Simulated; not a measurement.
# Simulated STM of 1T-MnSTe, 2 layers, AA

What would an STM show on 1T-MnSTe, 2 layers, AA at several biases?

Program: an electronic-structure code. Level of theory: plane-wave DFT, r2SCAN-D4, built-in PAW, in the first sound run; inputs show where later runs differ. Results are calculated unless marked as measured.

Most raw output is cut from this account.

In doubt: warnings of the run leave room for a lower electronic state, so energies may not be the lowest and differences between runs may mislead.

## Step 1: Starting point

The cell holds 6 atoms: 2 Te, 2 Mn and 2 S. Cell: a = 3.555 Å, b = 3.555 Å, c = 48.372 Å, α = 90.0°, β = 90.0°, γ = 120.0°. Vacuum lies along c.

Structure file:

```cif
data_structure
_symmetry_space_group_name_H-M 'P 1'
_symmetry_Int_Tables_number 1
_cell_length_a 3.5552
_cell_length_b 3.5552
_cell_length_c 48.3723
_cell_angle_alpha 90.000
_cell_angle_beta 90.000
_cell_angle_gamma 120.000
_cell_volume 529.49
loop_
_atom_site_label
_atom_site_type_symbol
_atom_site_fract_x
_atom_site_fract_y
_atom_site_fract_z
_atom_site_occupancy
Te1 Te 0.66667 0.33333 0.41036 1
Mn2 Mn 0.00000 0.00000 0.44504 1
S3 S 0.33333 0.66667 0.46744 1
Te4 Te 0.66667 0.33333 0.53256 1
Mn5 Mn 0.00000 0.00000 0.56724 1
S6 S 0.33333 0.66667 0.58964 1
```

## Step 2: Relaxation

The starting cell is a guess, so the in-plane lattice and the atoms are relaxed first, with the slab cut off from its images along the normal.

Input file input.yaml:

```yaml
crystal:
  lattice:
    - [3.555203, 0.0, 0.0]
    - [-1.7776015, 3.0788961136, 0.0]
    - [0.0, 0.0, 48.3723000381]
  atoms:
    - { symbol: Te, position: [0.6666666667, 0.3333333333, 0.4103588207] }
    - { symbol: Mn, position: [0.0, 0.0, 0.4450416938], spin: 4.0 }
    - { symbol: S, position: [0.3333333333, 0.6666666667, 0.4674400432] }
    - { symbol: Te, position: [0.6666666667, 0.3333333333, 0.5325599568] }
    - { symbol: Mn, position: [0.0, 0.0, 0.5672428298], spin: -4.0 }
    - { symbol: S, position: [0.3333333333, 0.6666666667, 0.5896411793] }
  periodic: [true, true, false]
magnetization:
  spin_polarized: true
kpoints:
  mp_grid: { grid: [9, 9, 1] }
hamiltonian:
  xc: r2scan
  dispersion: d4
scf:
  occupations: { method: fermi_dirac, width: 0.05 }
  convergence: { dr2_threshold: 1.0e-09 }
relax:
  f_tol: 0.015
  max_steps: 90
  cell: {}
output:
  write_potential: true
  write_density: true
  volumetric_format: npy
```

Run with:

```
$ dft run input.yaml --threads 4 --pin off --max-ram 6144MiB --backend cpu --events-out ev --progress --plain --runs-dir out
```

Wall time 5.6 min (4 threads of Arm Neoverse V2, shared host); peak memory 2.4 GiB.

The steps of the relaxation:

```csv
step,energy less that of the first step (eV),largest force component (eV/Å),volume (Å³)
1,0.0000,0.7049,529.49
2,-0.0687,0.4568,527.21
3,-0.0839,0.1448,531.94
4,-0.0915,0.0694,531.34
5,-0.0922,0.0039,530.75
6*,-0.0923,0.0039,530.75
```

Relaxation steps marked * repeat the geometry before them on a plane-wave basis chosen anew for their cell, so energy and pressure can jump there.

Forces are held to the 6 operations that the run works with; a distortion that breaks them can't arise in this run.

```csv
cell as run,before,after,change
a (Å),3.555,3.559,+0.1 %
b (Å),3.555,3.559,+0.1 %
```

The atoms that moved most (Å, along periodic axes as changes of fractional coordinates times the final cell, across vacuum about the mean position):

| atom | dx | dy | dz | length |
| --- | --- | --- | --- | --- |
| Te1 | 0.000 | 0.000 | -0.222 | 0.222 |
| S6 | 0.000 | 0.000 | 0.215 | 0.215 |
| Mn2 | 0.000 | 0.000 | -0.146 | 0.146 |
| Mn5 | 0.000 | 0.000 | 0.138 | 0.138 |
| Te4 | 0.000 | 0.000 | 0.076 | 0.076 |
| S3 | 0.000 | 0.000 | -0.062 | 0.062 |

Final coordinates:

```xyz
6
Lattice="3.5594 0.0000 0.0000 -1.7797 3.0826 0.0000 0.0000 0.0000 48.3723" Properties=species:S:1:pos:R:3
Te    1.7797    1.0275   19.6283
Mn    0.0000    0.0000   21.3820
S     0.0000    2.0550   22.5491
Te    1.7797    1.0275   25.8374
Mn    0.0000    0.0000   27.5768
S     0.0000    2.0550   28.7376
```

Numbers from this step:

| Property | Result |
| --- | --- |
| energy at zero smearing | -23613.2740 eV |
| total moment | 0.1212 μB |
| site moments | -0.1894, 3.329, -0.04357, 0.1906, -3.253, 0.06216 μB |

Site moment by atom:

```
atom  site moment (μB)
 Te1             -0.19
 Mn2              3.33
  S3             -0.04
 Te4              0.19
 Mn5             -3.25
  S6              0.06
```

The lattice constant a goes from 3.555 to 3.559 Å.

## Step 3: Images and spectra

This step: plane-wave DFT, r2SCAN-D4, built-in PAW; Tersoff-Hamann images.

In the Tersoff-Hamann model the current follows the density of the states between the Fermi level and the bias, at the tip's place. That density is a faint tail, so the mesh is dense, empty bands are added and converged tightly, and narrow windows give the spectrum.

The cell differs from the one that the last finished run ended in (c 48.372 → 26.109 Å).

Input file input.yaml:

```yaml
crystal:
  lattice:
    - [3.5594490224, 0.0, 0.0]
    - [-1.7797245112, 3.0825732769, 0.0]
    - [0.0, 0.0, 26.1092874455]
  atoms:
    - { symbol: Te, position: [0.6666666667, 0.3333333333, 0.3255546524], spin: -0.19 }
    - { symbol: Mn, position: [0.0, 0.0, 0.3927199939], spin: 3.33 }
    - { symbol: S, position: [0.3333333333, 0.6666666667, 0.4374242851], spin: -0.04 }
    - { symbol: Te, position: [0.6666666667, 0.3333333333, 0.5633651317], spin: 0.19 }
    - { symbol: Mn, position: [0.0, 0.0, 0.6299842735], spin: -3.25 }
    - { symbol: S, position: [0.3333333333, 0.6666666667, 0.6744453476], spin: 0.06 }
magnetization:
  spin_polarized: true
kpoints:
  mp_grid: { grid: [18, 18, 1] }
hamiltonian:
  xc: r2scan
  dispersion: d4
scf:
  occupations: { method: fermi_dirac, width: 0.05 }
  convergence: { dr2_threshold: 1.0e-09 }
  n_extra_bands: 13
efield:
  axis: 3
  dipole_correction: true
  ramp_position: 0.97
  ramp_width: 0.06
output:
  band_densities:
    - { e_range: [-1.2, 0] }
    - { e_range: [-2.0, 0] }
    - { e_range: [-2.8, 0] }
    - { e_range: [0, 1.2] }
    - { e_range: [0, 2.0] }
    - { e_range: [0, 2.8] }
    - { e_range: [-3.0, -2.8] }
    - { e_range: [-2.8, -2.6] }
    - { e_range: [-2.6, -2.4] }
    - { e_range: [-2.4, -2.2] }
    - { e_range: [-2.2, -2.0] }
    - { e_range: [-2.0, -1.8] }
    - { e_range: [-1.8, -1.6] }
    - { e_range: [-1.6, -1.4] }
    - { e_range: [-1.4, -1.2] }
    - { e_range: [-1.2, -1.0] }
    - { e_range: [-1.0, -0.8] }
    - { e_range: [-0.8, -0.6] }
    - { e_range: [-0.6, -0.4] }
    - { e_range: [-0.4, -0.2] }
    - { e_range: [-0.2, 0.0] }
    - { e_range: [0.0, 0.2] }
    - { e_range: [0.2, 0.4] }
    - { e_range: [0.4, 0.6] }
    - { e_range: [0.6, 0.8] }
    - { e_range: [0.8, 1.0] }
    - { e_range: [1.0, 1.2] }
    - { e_range: [1.2, 1.4] }
    - { e_range: [1.4, 1.6] }
    - { e_range: [1.6, 1.8] }
    - { e_range: [1.8, 2.0] }
    - { e_range: [2.0, 2.2] }
    - { e_range: [2.2, 2.4] }
    - { e_range: [2.4, 2.6] }
    - { e_range: [2.6, 2.8] }
    - { e_range: [2.8, 3.0] }
  band_residual_tolerance: 0.0001
  dos: { projected: true, e_range: [-5, 4] }
  write_potential: true
  write_density: true
  volumetric_format: npy
```

Run time: 2 min. Hardware: 4 threads; peak memory 2.1 GiB; 8 min of CPU time.

Numbers from this step:

| Quantity | Value |
| --- | --- |
| energy at zero smearing | -23613.2686 eV |
| total moment | 0.1172 μB |
| site moments | -0.1920, 3.309, -0.04162, 0.1962, -3.246, 0.06561 μB |
| work function, upper face | 5.974 eV |
| work function, lower face | 4.626 eV |
| dipole along the normal | -0.08174 e·Å |
| decay constant at -1.2 V | 1.360 Å⁻¹ |
| decay constant at -2 V | 1.422 Å⁻¹ |
| decay constant at -2.8 V | 1.449 Å⁻¹ |
| decay constant at +1.2 V | 1.355 Å⁻¹ |
| decay constant at +2 V | 1.282 Å⁻¹ |
| decay constant at +2.8 V | 1.132 Å⁻¹ |
| step between the vacuum levels | 1.348 eV |

Tip height over the top atom over a1 and a2. Constant current at the density 3.171e-05 e/Å^3, sample bias +1.2 V, tip polarisation 0.4 along the up spin.

Values in Å, 12 rows by 16 columns, each cell a mean:
```
2.84 2.87 2.91 2.97 3.01 3.04 3.07 3.08 3.08 3.06 3.03 2.99 2.95 2.90 2.86 2.84
2.89 2.93 2.98 3.04 3.08 3.11 3.13 3.13 3.12 3.09 3.05 3.00 2.95 2.90 2.87 2.86
2.94 3.00 3.05 3.10 3.13 3.15 3.16 3.15 3.13 3.10 3.05 2.99 2.94 2.89 2.88 2.90
2.99 3.05 3.10 3.14 3.16 3.18 3.17 3.16 3.13 3.08 3.03 2.97 2.92 2.90 2.90 2.94
3.03 3.08 3.12 3.15 3.17 3.17 3.16 3.13 3.09 3.05 2.99 2.94 2.91 2.90 2.93 2.97
3.05 3.09 3.12 3.14 3.15 3.14 3.12 3.09 3.04 2.99 2.94 2.91 2.89 2.91 2.95 2.99
3.04 3.07 3.09 3.11 3.10 3.09 3.06 3.02 2.98 2.94 2.90 2.88 2.89 2.91 2.95 3.00
3.01 3.03 3.05 3.05 3.04 3.02 2.99 2.96 2.92 2.89 2.87 2.87 2.88 2.91 2.94 2.98
2.96 2.97 2.98 2.97 2.96 2.95 2.92 2.91 2.89 2.88 2.88 2.88 2.89 2.91 2.92 2.94
2.91 2.91 2.91 2.91 2.90 2.90 2.90 2.90 2.90 2.91 2.90 2.90 2.90 2.90 2.90 2.90
2.86 2.86 2.86 2.88 2.89 2.91 2.93 2.95 2.95 2.96 2.95 2.93 2.92 2.89 2.88 2.86
2.83 2.84 2.86 2.90 2.93 2.97 3.00 3.01 3.02 3.01 2.99 2.97 2.93 2.89 2.86 2.84
```
Columns: a1 from 0 to 0.963; rows upwards: a2 from 0 to 0.963.

Tip height over the top atom over a1 and a2. Constant current at the density 1.187e-04 e/Å^3, sample bias -2.8 V.

Values in Å, 12 rows by 16 columns, each cell a mean:
```
2.76 2.81 2.88 2.95 3.01 3.05 3.08 3.10 3.09 3.07 3.04 2.99 2.93 2.85 2.79 2.75
2.84 2.91 2.98 3.05 3.10 3.13 3.15 3.15 3.14 3.11 3.06 3.00 2.93 2.85 2.80 2.79
2.92 2.99 3.06 3.12 3.16 3.18 3.19 3.18 3.16 3.12 3.06 2.99 2.92 2.85 2.83 2.85
2.99 3.06 3.12 3.17 3.19 3.21 3.20 3.19 3.15 3.10 3.03 2.96 2.90 2.85 2.86 2.91
3.04 3.10 3.15 3.18 3.20 3.20 3.19 3.16 3.11 3.06 2.98 2.92 2.87 2.86 2.90 2.96
3.06 3.11 3.15 3.17 3.18 3.17 3.14 3.10 3.05 2.99 2.92 2.87 2.84 2.87 2.92 2.99
3.05 3.09 3.12 3.13 3.13 3.11 3.08 3.03 2.97 2.91 2.85 2.82 2.83 2.87 2.93 2.99
3.01 3.04 3.06 3.06 3.05 3.02 2.99 2.94 2.89 2.84 2.81 2.80 2.83 2.87 2.92 2.97
2.95 2.96 2.97 2.96 2.95 2.92 2.89 2.86 2.84 2.82 2.81 2.82 2.83 2.86 2.89 2.92
2.87 2.87 2.87 2.87 2.86 2.86 2.86 2.86 2.86 2.86 2.86 2.86 2.85 2.85 2.86 2.86
2.79 2.79 2.80 2.82 2.85 2.87 2.90 2.92 2.93 2.94 2.93 2.91 2.88 2.85 2.82 2.80
2.74 2.76 2.80 2.86 2.91 2.95 2.99 3.01 3.02 3.01 2.99 2.95 2.91 2.85 2.80 2.76
```
Columns: a1 from 0 to 0.963; rows upwards: a2 from 0 to 0.963.

Tip height over the top atom over a1 and a2. Constant current at the density 1.049e-04 e/Å^3, sample bias -2.8 V, tip polarisation 0.4 along the up spin.

Ten even steps from '_' (2.73 Å) to '@' (3.22 Å):
```
____....::--==++++******######******++++==--::....____
__....::--==++****################****++==--::....____
....::--==++****####%%%%%%%%%%####****++==--::....____
..::--==++**####%%%%%%%%%%%%%%%%####**++==--::........
::--==++**####%%%%@@@@@@@@@@%%%%####**++==--::........
--==++**####%%%%@@@@@@@@@@@@%%%%####**++==--::......::
==++****##%%%%@@@@@@@@@@@@@@%%%%##****++==--::::::::--
==++**##%%%%@@@@@@@@@@@@@@@@%%%%##**++==----::::::----
++**####%%@@@@@@@@@@@@@@@@@@%%####**++==--::::::::--==
++**##%%%%@@@@@@@@@@@@@@@@%%%%##**++==----::::::----==
****##%%%%@@@@@@@@@@@@@@%%%%##****++==--::::::::--==++
**####%%%%@@@@@@@@@@@@%%%%####**++==--::::::::::--==++
**####%%%%@@@@@@@@@@%%%%####**++==--::::....::::--==++
**####%%%%%%%%%%%%%%%%####**++==----::......::----==++
****####%%%%%%%%%%####****++==----::........::----==++
****################****++==----::..........::----==++
++******######******++++==----::....____....::----==++
++++************++++====--::::....______....::::--====
==++++++++++++++====----::::......____......::::----==
================------::::..................::::------
------------------::::::::................::::::::----
::::::::::::::::::::::::::::::::::::::::::::::::::::::
..............::::::::::::::--------::::::::::::::....
..............::::::----------------------::::::......
________......::------================------::......__
________....::----====++++++++++++++====----::....____
______....::--====++++************++++====--::....____
```
Columns: a1 from 0 to 0.963; rows upwards: a2 from 0 to 0.963.

Tip height over the top atom over a1 and a2. Constant current at the density 3.439e-07 e/Å^3, sample bias -2 V.

Ten even steps from '_' (4.96 Å) to '@' (5.06 Å):
```
______....::----==++++**********++++==----::....______
____....::--====++******####******++====--::....______
__....::--==++++**##############**++++==--::....______
....::--==++++**####%%%%%%%%####**++++==--::....______
..::--==++++**##%%%%%%%%%%%%%%##**++++==--::..........
::--==++++**##%%%%@@@@@@@@%%%%##**++++==--::..........
----==++**##%%%%@@@@@@@@@@%%%%##**++==----::........::
--==++**##%%%%@@@@@@@@@@@@%%%%##**++==--::::::..::::::
==++**####%%@@@@@@@@@@@@@@%%####**++==--::::::::::::--
==++**##%%%%@@@@@@@@@@@@%%%%##**++==----::::::::::----
++****##%%%%@@@@@@@@@@%%%%##****++==----::::::::----==
++**####%%%%@@@@@@@@%%%%####**++==----::::::::::----==
++**####%%%%%%%%%%%%%%####**++====--::::::::::::--====
++****####%%%%%%%%####****++====----::::::::::----====
++****##############****++====----::::::::::::----====
++++****************++++====----::::::::::::::----====
==++++++++++++++++++====------::::::....::::::------==
======++++++++======------::::::::......::::::::------
----==========----------::::::::::....::::::::::------
----------------::::::::::::::::::::::::::::::::::::::
::::::::::::::::::::::::::::::::::::::::::::::::::::::
................::::::::::::::::::::::::::::::::::....
..................::::::::::--------::::::::::........
__________......::::::------------------::::::......__
__________......::::------========------::::......____
__________....::::----==============----::::....______
________....::----====++++++++++++====----::....______
```
Columns: a1 from 0 to 0.963; rows upwards: a2 from 0 to 0.963.

Density over a1 and a2. Constant height 5 Å over the top atom, sample bias +2.8 V, tip polarisation 0.4 along the up spin.

Values in units of 1e-6 e/Å³, 12 rows by 16 columns, each cell a mean:
```
2.2 2.2 2.2 2.3 2.3 2.3 2.3 2.3 2.3 2.3 2.3 2.3 2.2 2.2 2.2 2.2
2.2 2.2 2.3 2.3 2.3 2.4 2.4 2.4 2.4 2.3 2.3 2.3 2.2 2.2 2.2 2.2
2.2 2.3 2.3 2.3 2.4 2.4 2.4 2.4 2.4 2.3 2.3 2.3 2.2 2.2 2.2 2.2
2.3 2.3 2.3 2.4 2.4 2.4 2.4 2.4 2.4 2.3 2.3 2.3 2.2 2.2 2.2 2.2
2.3 2.3 2.4 2.4 2.4 2.4 2.4 2.4 2.3 2.3 2.3 2.3 2.2 2.2 2.2 2.3
2.3 2.3 2.4 2.4 2.4 2.4 2.4 2.3 2.3 2.3 2.3 2.2 2.2 2.2 2.3 2.3
2.3 2.3 2.3 2.3 2.3 2.3 2.3 2.3 2.3 2.3 2.2 2.2 2.2 2.2 2.3 2.3
2.3 2.3 2.3 2.3 2.3 2.3 2.3 2.3 2.2 2.2 2.2 2.2 2.2 2.2 2.3 2.3
2.3 2.3 2.3 2.3 2.3 2.3 2.2 2.2 2.2 2.2 2.2 2.2 2.2 2.2 2.2 2.3
2.2 2.2 2.2 2.2 2.2 2.2 2.2 2.2 2.2 2.2 2.2 2.2 2.2 2.2 2.2 2.2
2.2 2.2 2.2 2.2 2.2 2.2 2.2 2.3 2.3 2.3 2.3 2.2 2.2 2.2 2.2 2.2
2.2 2.2 2.2 2.2 2.2 2.3 2.3 2.3 2.3 2.3 2.3 2.3 2.2 2.2 2.2 2.2
```
Columns: a1 from 0 to 0.963; rows upwards: a2 from 0 to 0.963.

The local density of states 4 A over the top atom by energy, zero at the Fermi level; values in e/(Å³ eV):

```csv
energy (eV),mean over the cell,over S (atom 6),over Mn (atom 5)
-2.90,1.1e-6,1.8e-6,7.2e-7
-2.70,7.1e-7,1.3e-6,4.8e-7
-2.30,4.4e-7,9.2e-7,2.7e-7
-2.10,9.5e-7,2.3e-6,3.6e-7
-1.70,3.2e-6,5.0e-6,2.1e-6
-1.50,1.9e-6,3.4e-6,9.0e-7
-1.30,2.6e-6,4.0e-6,1.8e-6
-0.90,1.5e-6,2.3e-6,9.2e-7
-0.70,5.7e-6,7.0e-6,5.1e-6
-0.50,3.3e-6,4.4e-6,2.7e-6
-0.10,2.2e-6,3.1e-6,1.7e-6
0.10,2.3e-7,2.5e-7,1.8e-7
0.50,4.0e-6,5.0e-6,3.7e-6
0.70,2.4e-6,3.3e-6,2.4e-6
0.90,2.3e-6,3.6e-6,1.9e-6
1.30,1.9e-6,2.4e-6,1.6e-6
1.50,7.3e-7,6.3e-7,8.4e-7
1.70,1.8e-6,2.1e-6,1.4e-6
2.10,1.3e-5,1.5e-5,1.1e-5
2.30,3.7e-6,5.8e-6,2.1e-6
2.70,1.7e-5,1.9e-5,1.7e-5
2.90,3.5e-6,2.8e-6,3.0e-6
```

[end of part 1 of 2]

[Logs are printed without paths, hosts, clocks, repeated set-up lines and the standing remarks that a program may print on its own settings, such as how far it seeks lower states.]

[Hosts, paths, dates, database ids (printed as entryN), source tags and the programs' standing remarks are cut or masked in the printed files.]
